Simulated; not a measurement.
# λ, α²F and ρ(T) of AgMoPd in the AlB2 type

The plan: relax AgMoPd in the AlB2 type, check its phonons, and, if the lattice is stable, compute its Eliashberg function and ρ(T).

Calculated with an electronic-structure code; DFT PBE, scalar-relativistic, plane waves, PAW; PAW set soft_1.

Report form: the programs' logs are mostly left out.

The structure was built from a prototype and need not be the compound's stable phase.

### 1. The structure

Symmetry: P-6m2, No. 187, hexagonal system. The conventional cell has a = 3.737 Å, b = 3.737 Å, c = 3.924 Å, α = 90.00°, β = 90.00°, γ = 120.00°. Nearest to Mo lie 6 Ag at 2.92 Å and 6 Pd at 2.92 Å. Nearest to Ag lie 3 Pd at 2.16 Å and 6 Mo at 2.92 Å. Nearest to Pd lie 3 Ag at 2.16 Å and 6 Mo at 2.92 Å. Farther neighbours are not listed.

Coordinates:

```cif
data_structure
_symmetry_space_group_name_H-M 'P 1'
_symmetry_Int_Tables_number 1
_cell_length_a 3.7368
_cell_length_b 3.7368
_cell_length_c 3.9236
_cell_angle_alpha 90.000
_cell_angle_beta 90.000
_cell_angle_gamma 120.000
_cell_volume 47.45
loop_
_atom_site_label
_atom_site_type_symbol
_atom_site_fract_x
_atom_site_fract_y
_atom_site_fract_z
_atom_site_occupancy
Mo1 Mo 0.00000 0.00000 0.00000 1
Ag2 Ag 0.33333 0.66667 0.50000 1
Pd3 Pd 0.66667 0.33333 0.50000 1
```

### 2. Rough relaxation

Large forces or a large pressure at the start call for a first relaxation with loose thresholds.

input.yaml reads:

```yaml
crystal:
  lattice:
    - [3.73681, 0.0, 0.0]
    - [-1.8684, 3.23617, 0.0]
    - [0.0, 0.0, 3.92365]
  atoms:
    - { symbol: Mo, position: [0.0, 0.0, 0.0] }
    - { symbol: Ag, position: [0.33333333, 0.66666667, 0.5] }
    - { symbol: Pd, position: [0.66666667, 0.33333333, 0.5] }
kpoints:
  mp_grid: { grid: [6, 6, 6] }
hamiltonian:
  xc: pbe
  pseudopotentials: { kind: paw, paw: { folder: soft_1 } }
scf:
  occupations: { method: gaussian, width: 0.1 }
output:
  forces: true
  stress: true
  eigenvalues: true
relax:
  adjacent_minimum: "off"
  f_tol: 0.05
  max_steps: 80
  cell: { stress_tol: 0.5 }
```

The run is started by

```
> dft run input.yaml --threads 4 --pin off --max-ram 12288MiB --backend cpu --events-out ev --progress --plain --runs-dir out
```

The job ended after 23 s (4 threads of Intel Xeon Platinum 8488C (Sapphire Rapids), shared host; peak memory 0.55 GiB).

Step by step:

```csv
step,energy less that of the first step (eV),largest force component (eV/Å),pressure (GPa),volume (Å³)
1,0.0000,0.0000,55.46,47.45
2,-1.9156,0.0000,23.65,51.84
3,-3.1664,0.0000,9.23,53.21
4,-3.9924,0.0000,2.82,52.96
5,-4.7080,0.0000,-0.43,51.84
6,-5.3772,0.0000,-1.40,50.17
7,-5.9604,0.0000,0.06,48.23
8,-6.4100,0.0000,-0.86,47.18
9,-6.4531,0.0000,0.64,46.61
10,-6.4536,0.0000,-0.07,46.76
11*,-6.5583,0.0000,3.58,46.76
12,-6.5742,0.0000,0.78,47.46
13,-6.5752,0.0000,-0.01,47.68
14*,-6.5756,0.0000,-0.02,47.68
```

Relaxation steps marked * repeat the geometry before them on a plane-wave basis chosen anew for their cell, so energy and pressure can jump there.

Forces are held to the 12 operations that the run works with; a distortion that breaks them can't arise in this run.

```csv
cell as run,before,after,change
a (Å),3.737,4.547,+21.7 %
b (Å),3.737,4.547,+21.7 %
c (Å),3.924,2.663,-32.1 %
volume (Å³/atom),15.82,15.89,+0.5 %
```

The relaxed structure:

```xyz
3
Lattice="4.5468 0.0000 0.0000 -2.2734 3.9377 0.0000 0.0000 0.0000 2.6633" Properties=species:S:1:pos:R:3 pbc="T T T"
Mo    0.0000    0.0000    0.0000
Ag    0.0000    2.6251    1.3316
Pd    2.2734    1.3125    1.3316
```

Numbers from this step:

```
pressure          : -0.02127 GPa
volume per atom   : 15.89 Å³/atom
metallic on mesh  : yes
gap on the k-mesh : 0 eV
```

The largest force is now zero by symmetry and the largest stress component 0.065 GPa.

### 3. Relaxing cell and atoms

The structure is brought to rest under this functional.

input.yaml, the sections that differ from step 2:

```yaml
crystal:
  lattice:
    - [4.5468064051, -3.5125e-06, 0.0]
    - [-2.2734001606, 3.9376516091, 0.0]
    - [0.0, 0.0, 2.6632781149]
  atoms:
    - { symbol: Mo, position: [0.0, 0.0, 0.0] }
    - { symbol: Ag, position: [0.3333333333, 0.6666666667, 0.5] }
    - { symbol: Pd, position: [0.6666666667, 0.3333333333, 0.5] }
kpoints:
  mp_grid: { grid: [9, 9, 12] }
relax:
  adjacent_minimum: "off"
  f_tol: 0.005
  max_steps: 80
  cell: { stress_tol: 0.05 }
# hamiltonian, scf, output: as in step 2
```

The job ended after 20 s (4 threads; peak memory 0.64 GiB).

The steps of the relaxation:

```csv
step,energy less that of the first step (eV),largest force component (eV/Å),pressure (GPa),volume (Å³)
1,0.0000,0.0000,0.54,47.68
2,-0.0005,0.0000,-0.60,47.96
3,-0.0010,0.0000,0.14,47.77
4,-0.0010,0.0000,0.00,47.81
5,-0.0011,0.0000,0.00,47.81
```

The log counts 1 steps on a newly chosen plane-wave basis, not all of them marked here; energy and pressure can jump at such steps.

```csv
"conventional cell, symmetrised",before,after,change
a (Å),4.547,4.543,-0.1 %
b (Å),4.547,4.543,-0.1 %
c (Å),2.663,2.675,+0.4 %
volume (Å³/atom),15.89,15.94,+0.3 %
```

The relaxed structure:

```xyz
3
Lattice="4.5430 0.0000 0.0000 -2.2715 3.9344 0.0000 0.0000 0.0000 2.6746" Properties=species:S:1:pos:R:3 pbc="T T T"
Mo    0.0000    0.0000    0.0000
Ag    0.0000    2.6229    1.3373
Pd    2.2715    1.3115    1.3373
```

Numbers from this step:

```
pressure        : -0.004742 GPa
volume per atom : 15.94 Å³/atom
```

The largest force is now zero by symmetry and the largest stress component 0.0074 GPa.

### 4. Relaxing tightly for phonons

No force is left; the cell is relaxed once more with another smearing and tight thresholds.

input.yaml, the sections that differ from step 3:

```yaml
crystal:
  lattice:
    - [4.5430166229, -3.5096e-06, 0.0]
    - [-2.271505272, 3.93436956, 0.0]
    - [0.0, 0.0, 2.6746067259]
  atoms:
    - { symbol: Mo, position: [0.0, 0.0, 0.0] }
    - { symbol: Ag, position: [0.3333333333, 0.6666666667, 0.5] }
    - { symbol: Pd, position: [0.6666666667, 0.3333333333, 0.5] }
scf:
  occupations: { method: methfessel_paxton, width: 0.2 }
relax:
  adjacent_minimum: "off"
  f_tol: 0.001
  max_steps: 60
  cell: { stress_tol: 0.01 }
# kpoints, hamiltonian, output: as in step 3
```

Run time: 14 s. Hardware: 4 threads; peak memory 0.63 GiB; 52 s of CPU time.

Little changed from the start: no atom moved by 0.005 Å and no cell edge by 0.1 %.

Numbers from this step:

```yaml
pressure: -0.004842 GPa
volume_per_atom: 15.93 Å³/atom
```

The largest force is now zero by symmetry and the largest stress component 0.0076 GPa, small enough for phonons.

### 5. Lattice stability: q 2×2×2, k 4×4×6

Before any scattering is computed, the phonons show whether the structure is a minimum.

input.yaml reads:

```yaml
crystal:
  lattice:
    - [4.5421641444, -3.509e-06, 0.0]
    - [-2.2710790333, 3.9336312917, 0.0]
    - [0.0, 0.0, 2.6752798208]
  atoms:
    - { symbol: Mo, position: [0.0, 0.0, 0.0] }
    - { symbol: Ag, position: [0.3333333333, 0.6666666667, 0.5] }
    - { symbol: Pd, position: [0.6666666667, 0.3333333333, 0.5] }
kpoints:
  mp_grid: { grid: [4, 4, 6] }
hamiltonian:
  xc: pbe
  pseudopotentials: { kind: paw, paw: { folder: soft_1 } }
scf:
  occupations: { method: methfessel_paxton, width: 0.2 }
output:
  eigenvalues: true
phonons:
  method: dfpt
  qmesh: [2, 2, 2]
  temperatures: { t_max: 1000, t_step: 50 }
  qpath:
    path:
      - [[0.0, 0.0, 0.0], [0.5, 0.0, 0.0], [0.33333333, 0.33333333, 0.0], [0.0, 0.0, 0.0], [0.0, 0.0, 0.5], [0.5, 0.0, 0.5], [0.33333333, 0.33333333, 0.5], [0.0, 0.0, 0.5]]
      - [[0.5, 0.0, 0.5], [0.5, 0.0, 0.0]]
      - [[0.33333333, 0.33333333, 0.5], [0.33333333, 0.33333333, 0.0]]
    npoints: 10
```

The job ended after 45 s (4 threads; peak memory 0.71 GiB; 2.6 min of CPU time).

This step gave:

- share of imaginary modes in the plain interpolation between solved wavevectors: 0.0259
- highest frequency, solved or plainly interpolated: 243.2 cm⁻¹

Solved on the 2×2×2 mesh alone; all other wavevectors are interpolated. The phonon branches at the labelled points (cm⁻¹):

```csv
point,branch 1,branch 2,branch 3,branch 4,branch 5,branch 6,branch 7,branch 8,branch 9
Γ,0,0,0,56,126,169,169,228,228
halfway,38,53,58,100,120,152,157,221,232
M,46,74,80,108,133,141,156,208,235
halfway,54,72,81,105,127,144,164,203,236
K,65,68,82,102,124,143,176,194,237
halfway,45,58,60,112,117,148,156,218,234
Γ,0,0,0,56,126,169,169,228,228
halfway,60,60,110,162,178,178,182,221,221
A,74,74,127,192,192,213,213,221,243
halfway,60,69,109,189,190,206,217,225,241
L,-70,44,141,185,188,190,220,229,239
halfway,-81,59,146,182,184,188,222,230,238
H,-90,66,158,167,183,189,224,232,236
halfway,37,70,113,188,190,202,218,226,241
A,74,74,127,192,192,213,213,221,243
jump to L,-70,44,141,185,188,190,220,229,239
halfway,49,67,144,155,159,170,188,200,229
M,46,74,80,108,133,141,156,208,235
jump to H,-90,66,158,167,183,189,224,232,236
halfway,14,80,148,151,167,173,183,192,231
K,65,68,82,102,124,143,176,194,237
```

Lowest modes at the softest wavevector of the mesh. The modes at q = (0.500, 0.500, 0.500) (shares of kinetic energy by element, %) (negative means imaginary):

```csv
mode,frequency (cm⁻¹),Mo %,Ag %,Pd %
1,-70.1,97,3,0
2,44.4,0,46,54
3,141.4,2,40,58
4,185.2,100,0,0
5,187.9,82,15,3
6,189.5,1,57,42
```

Displacements in mode 1 (-70.1 cm⁻¹), the largest set to 1, in the home cell:
```
Mo1  0.00  0.00  1.00
Ag2 -0.14  0.08  0.00
Pd3 -0.03  0.02  0.00
```

Displacements in mode 5 (187.9 cm⁻¹), the largest set to 1, in the home cell:
```
Mo1  1.00 -0.58  0.00
Ag2  0.00  0.00 -0.46
Pd3  0.00  0.00  0.21
```

Among the solved wavevectors the lowest mode, translations apart, is -70.1 cm⁻¹, imaginary.

### 6. Phonons: q 3×3×3, k 6×6×9

An imaginary mode on so few k-points may come from the sampling, so the phonons are repeated with another q and k mesh.

input.yaml, as its differences from that of step 5:

```diff
@@ -10,3 +10,3 @@
 kpoints:
-  mp_grid: { grid: [4, 4, 6] }
+  mp_grid: { grid: [6, 6, 9] }
 hamiltonian:
@@ -20,3 +20,3 @@
   method: dfpt
-  qmesh: [2, 2, 2]
+  qmesh: [3, 3, 3]
   temperatures: { t_max: 1000, t_step: 50 }
```

It took 3.8 min on 4 threads; peak memory 1.5 GiB; 14 min of CPU time.

Numbers from this step:

- zero point energy: 0.08490 eV/cell
- share of imaginary modes in the plain interpolation between solved wavevectors: 0
- highest frequency, solved or plainly interpolated: 240.4 cm⁻¹
- Debye temperature (second moment): 301 K

Solved on the 3×3×3 mesh alone; all other wavevectors are interpolated. The phonon branches at the labelled points (cm⁻¹):

```csv
point,branch 1,branch 2,branch 3,branch 4,branch 5,branch 6,branch 7,branch 8,branch 9
Γ,0,0,0,38,111,161,161,226,226
halfway,29,39,51,102,103,147,154,219,231
M,30,62,80,91,132,140,158,208,235
halfway,40,61,77,90,126,144,167,204,237
K,50,60,75,89,125,144,177,198,239
halfway,33,42,56,101,114,144,152,216,233
Γ,0,0,0,38,111,161,161,226,226
halfway,54,54,154,166,166,166,178,220,220
A,71,71,174,174,214,214,216,219,240
halfway,64,102,165,168,183,209,217,222,238
L,58,133,156,158,163,193,221,226,235
halfway,65,140,155,156,167,184,224,226,233
H,71,150,154,160,169,169,227,227,232
halfway,65,109,162,168,176,204,220,223,237
A,71,71,174,174,214,214,216,219,240
jump to L,58,133,156,158,163,193,221,226,235
halfway,71,118,145,146,147,164,180,200,228
M,30,62,80,91,132,140,158,208,235
jump to H,71,150,154,160,169,169,227,227,232
halfway,72,125,141,141,167,167,175,190,233
K,50,60,75,89,125,144,177,198,239
```

Lowest modes at the softest wavevector of the mesh. Modes at q = (0.000, 0.333, 0.000), with each element's share of the kinetic energy:

```csv
mode,frequency (cm⁻¹),Mo %,Ag %,Pd %
1,28.6,5,37,58
2,49.4,19,44,37
3,65.3,22,41,37
4,98.0,76,20,5
5,127.0,32,37,31
6,139.9,73,7,21
```

Displacements in mode 1 (28.6 cm⁻¹), the largest set to 1, in the home cell (x, y, z of the real part, then of the imaginary part):
```
Mo1  0.00  0.00  0.20  0.00  0.00  0.24
Ag2  0.00  0.00 -0.78  0.00  0.00  0.07
Pd3  0.00  0.00  1.00  0.00  0.00  0.01
```

Displacements in mode 6 (139.9 cm⁻¹), the largest set to 1, in the home cell (x, y, z of the real part, then of the imaginary part):
```
Mo1  1.00  0.00  0.00  0.04  0.00  0.00
Ag2 -0.13  0.00  0.00 -0.25  0.00  0.00
Pd3  0.15  0.00  0.00 -0.49  0.00  0.00
```

Among the solved wavevectors the lowest mode, translations apart, is 28.6 cm⁻¹, so these are real on this k mesh. This mesh lacks the wavevector at which the coarser one was unstable.

### 7. Resistivity: q 3×3×3, k 6×6×9, scattering 8×8×12

Phonons, couplings and the Boltzmann equation in one run.

input.yaml, as its differences from that of step 6:

```diff
@@ -28 +28,5 @@
     npoints: 10
+  electrical_resistivity:
+    mesh: [8, 8, 12]
+    temperatures: [20.0, 50.0, 77.0, 100.0, 150.0, 200.0, 300.0, 400.0, 600.0, 800.0]
+  superconductivity: { mesh: [8, 8, 12] }
```

Run time: 7.3 min. Hardware: 4 threads; peak memory 2.3 GiB; 27 min of CPU time.

This step gave:

| Item | Value |
| --- | --- |
| resistivity at 300 K | 29.82 μΩ cm, mean of the axes |
| coupling constant λ | 0.3123 |
| density of states at the Fermi level | 0.6144 states/eV a spin and cell |
| log mean phonon energy ħω_log | 15.14 meV |
| transport coupling constant λ_tr | 0.2647, 0.2647, 0.6686 (xx, yy, zz) |
| Drude plasma energy | 2.849, 2.849, 6.504 eV (xx, yy, zz) |
| resistivity times mean free path | 26.63, 26.63, 8.706 × 10⁻¹⁶ Ω m² (xx, yy, zz) |
| second-moment phonon energy ħω₂ | 17.67 meV |

Phonon-limited, linearised Boltzmann equation on a 8x8x12 mesh. Table of resistivity by temperature; values in μΩ cm:

```csv
temperature (K),along x,along z
20,0.150,0.0103
50,2.37,0.380
77,6.03,1.67
100,9.43,3.30
150,16.6,6.90
200,23.4,10.2
300,36.5,16.4
400,49.0,22.4
600,71.8,34.1
800,92.4,45.5
```

The self-energy step met imaginary modes, so this run fell back to plain Fourier phonons and is not comparable with runs that kept it. Some states were left unconverged by the eigensolver. By its own test the run is not converged in the mesh. λ = 0.312 and 29.8 μΩ cm at 300 K. The run's own test puts 21 % between its two finest meshes on the component of the resistivity at 300 K that moves most, so it is not converged. By the run's own test λ moves by 24 % between its two finest scattering meshes. A coarser mesh gave an imaginary mode at a wavevector that this mesh lacks.

(Part 1 of 2 ends here.)

[Logs are printed without paths, hosts, clocks, repeated set-up lines and the standing remarks that a program may print on its own settings, such as how far it seeks lower states.]

[Hosts, paths, dates, database ids (printed as entryN), source tags and the programs' standing remarks are cut or masked in the printed files.]
